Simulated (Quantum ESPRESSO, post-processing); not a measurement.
# puckered SnSe, 1 layer: a series in biaxial strain, part 2 of 2

What law, if any, do the results for puckered SnSe, 1 layer follow against biaxial strain?

Quantum ESPRESSO 7.5; plane-wave DFT, PBE, GBRV ultrasoft pseudopotentials.

So far. Step 9 (Relaxing the ions, 3 %): The relaxation lowers the energy by 6 meV an atom.

## (11) Relaxation with pw.x, 4 %

The input, m8.relax.in:

```
&control
  prefix = 'm8.relax'
  outdir = './out'
  pseudo_dir = './pseudo'
  nstep = 40
  forc_conv_thr = 0.0003
  calculation = 'relax'
  tstress = .true.
/
&system
  ibrav = 0
  nat = 4
  ntyp = 2
  ecutwfc = 50
  ecutrho = 250
  occupations = 'smearing'
  smearing = 'fd'
  degauss = 0.002
/
&electrons
  conv_thr = 1e-09
  mixing_beta = 0.4
  electron_maxstep = 120
  mixing_mode = 'plain'
/
&ions
/
ATOMIC_SPECIES
  Sn  118.7100  sn_pbe_v1.4.uspp.F.UPF
  Se  78.9710  se_pbe_v1.uspp.F.UPF
CELL_PARAMETERS angstrom
  4.49292065768000 0.00000000000000 0.00000000000000
  0.00000000000000 4.43403382760000 0.00000000000000
  0.00000000000000 0.00000000000000 17.79360000000000
ATOMIC_POSITIONS crystal
  Sn  0.016648836500 0.000000000000 0.422892239200
  Se  0.483351163500 0.500000000000 0.423994904900
  Se  0.983351163500 0.000000000000 0.576005095100
  Sn  0.516648836500 0.500000000000 0.577107760800
K_POINTS automatic
  8 8 1 0 0 0
```

Run with:

```bash
OMP_NUM_THREADS=1 mpirun -n 4 pw.x -nk 4 -in m8.relax.in > m8.relax.out
```

Elapsed: 20 min, on 4 MPI ranks of Arm Neoverse V1, shared host; peak memory 1.1 GiB.

The steps of the relaxation:

```
step  energy less that of the first step (eV)  largest force (eV/Å)
   1                                   0.0000                0.2240
   2                                  -0.0031                0.1958
   3                                  -0.0061                0.1677
   4                                  -0.0099                0.1349
   5                                  -0.0142                0.1161
   6                                  -0.0183                0.1508
   7                                  -0.0215                0.2042
   8                                  -0.0260                0.2407
   9                                  -0.0323                0.2164
  10                                  -0.0372                0.1163
  11                                  -0.0388                0.0309
  12                                  -0.0389                0.0361
  13                                  -0.0390                0.0399
  14                                  -0.0393                0.0413
  15                                  -0.0397                0.0382
  16                                  -0.0401                0.0269
  17                                  -0.0403                0.0100
  18                                  -0.0403                0.0040
```

The atoms that moved most (Å):

```
atom      dx     dy      dz  length
 Se2  -0.103  0.000   0.031   0.108
 Se3  -0.103  0.000  -0.031   0.108
 Sn1   0.103  0.000   0.001   0.103
 Sn4   0.103  0.000  -0.001   0.103
```

The relaxed structure:

```xyz
4
Lattice="4.4929 0.0000 0.0000 0.0000 4.4340 0.0000 0.0000 0.0000 17.7936" Properties=species:S:1:pos:R:3
Sn    0.1780    0.0000    7.5261
Se    2.0685    2.2170    7.5759
Se    4.3149    0.0000   10.2177
Sn    2.4245    2.2170   10.2675
```

The relaxation lowers the energy by 10 meV an atom.

Read from the output:

* free energy: -5521.2772 eV
* Fermi energy: -0.3549 eV

## (12) Self-consistent run, 4 %

The input, m8.scf.in:

```
&control
  prefix = 'm8.scf'
  outdir = './out'
  pseudo_dir = './pseudo'
  calculation = 'scf'
  tprnfor = .true.
/
&system
  ibrav = 0
  nat = 4
  ntyp = 2
  ecutwfc = 40
  ecutrho = 200
  occupations = 'smearing'
  smearing = 'fd'
  degauss = 0.002
  nbnd = 24
/
&electrons
  conv_thr = 1e-09
  mixing_beta = 0.4
  electron_maxstep = 120
  mixing_mode = 'plain'
/
ATOMIC_SPECIES
  Sn  118.7100  sn_pbe_v1.4.uspp.F.UPF
  Se  78.9710  se_pbe_v1.uspp.F.UPF
CELL_PARAMETERS angstrom
  4.49292065768000 0.00000000000000 0.00000000000000
  0.00000000000000 4.43403382760000 0.00000000000000
  0.00000000000000 0.00000000000000 17.79360000000000
ATOMIC_POSITIONS crystal
  Sn  0.039617817100 0.000000000000 0.422965194600
  Se  0.460382182900 0.500000000000 0.425764597600
  Se  0.960382182900 0.000000000000 0.574235402400
  Sn  0.539617817100 0.500000000000 0.577034805400
K_POINTS automatic
  8 8 1 0 0 0
```

Run with:

```bash
OMP_NUM_THREADS=1 mpirun -n 4 pw.x -nk 4 -in m8.scf.in > m8.scf.out
```

The job ended after 55 s (4 MPI ranks; peak memory 0.66 GiB).

This step gave:

```
free energy                          : -5521.1044 eV
Fermi energy                         : -0.3532 eV
valence top, on the run's zero       : -1.026 eV
conduction bottom, on the run's zero : 0.2136 eV
gap by band count                    : 1.240 eV
```

## (13) The series side by side

The series in one table, energies over the lowest:

```
biaxial strain  energy (eV)  gap along the path (eV)  upper vacuum level over the valence top of the mesh (eV)  lower vacuum level over that top (eV)
          -4 %       0.2113                   0.5629                                                     3.884                                  3.884
          -3 %       0.1284                   0.5135                                                      3.97                                   3.97
          -2 %       0.0681                   0.5785                                                     4.074                                  4.074
          -1 %       0.0295                   0.6382                                                     4.178                                  4.178
           0 %       0.0077                   0.7778                                                     4.295                                  4.295
           1 %       0.0000                   0.9069                                                     4.411                                  4.411
           2 %       0.0038                    1.006                                                     4.527                                  4.527
           3 %       0.0178                    1.093                                                     4.638                                  4.638
           4 %       0.0403                    1.177                                                     4.746                                  4.746
```

## (14) Worked from the printed numbers

A parabola through the energies within ±2 % has E = 70.78 eV × ε² -1.581 eV × ε; for the curvature, over A = 18.419 Å² this is 70.78 × 1/18.419 × 16.02 = 62 N/m.

## (15) Outcome

```
(C11 + C22)/2 + C12                                                     : 62 N/m
gap along the path, at -4 % and at 4 %                                  : 0.56, 1.18 eV
upper vacuum level over the valence top of the mesh, at -4 % and at 4 % : 3.88, 4.75 eV
lower vacuum level over that top, at -4 % and at 4 %                    : 3.88, 4.75 eV
```

What this shows: The series holds 9 members; (C11 + C22)/2 + C12: 62 N/m (PBE, GBRV ultrasoft). The energy is lowest near 1 %, far from the reference cell, so the stiffness about zero is no equilibrium value. From -4 % to 4 % the gap along the path goes from 0.56 to 1.18 eV by way of 0.51 at -3 %. From -4 % to 4 % the upper vacuum level over the valence top of the mesh rises from 3.88 to 4.75 eV. From -4 % to 4 % the lower vacuum level over that top rises from 3.88 to 4.75 eV. Semilocal gaps are too small; the 1×1 cell can't ripple over many cells under compression as a free sheet would. No spin-orbit coupling.

[Logs are printed without paths, hosts, clocks, repeated set-up lines and the standing remarks that a program may print on its own settings, such as how far it seeks lower states.]

[Hosts, paths, dates, database ids (printed as entryN), source tags and the programs' standing remarks are cut or masked in the printed files.]

[Maps of the electrostatic potential energy from the unnamed code leave out the sawtooth potential of an applied field or a dipole correction, so their vacuum need not be flat; planar profiles and work functions include it.]
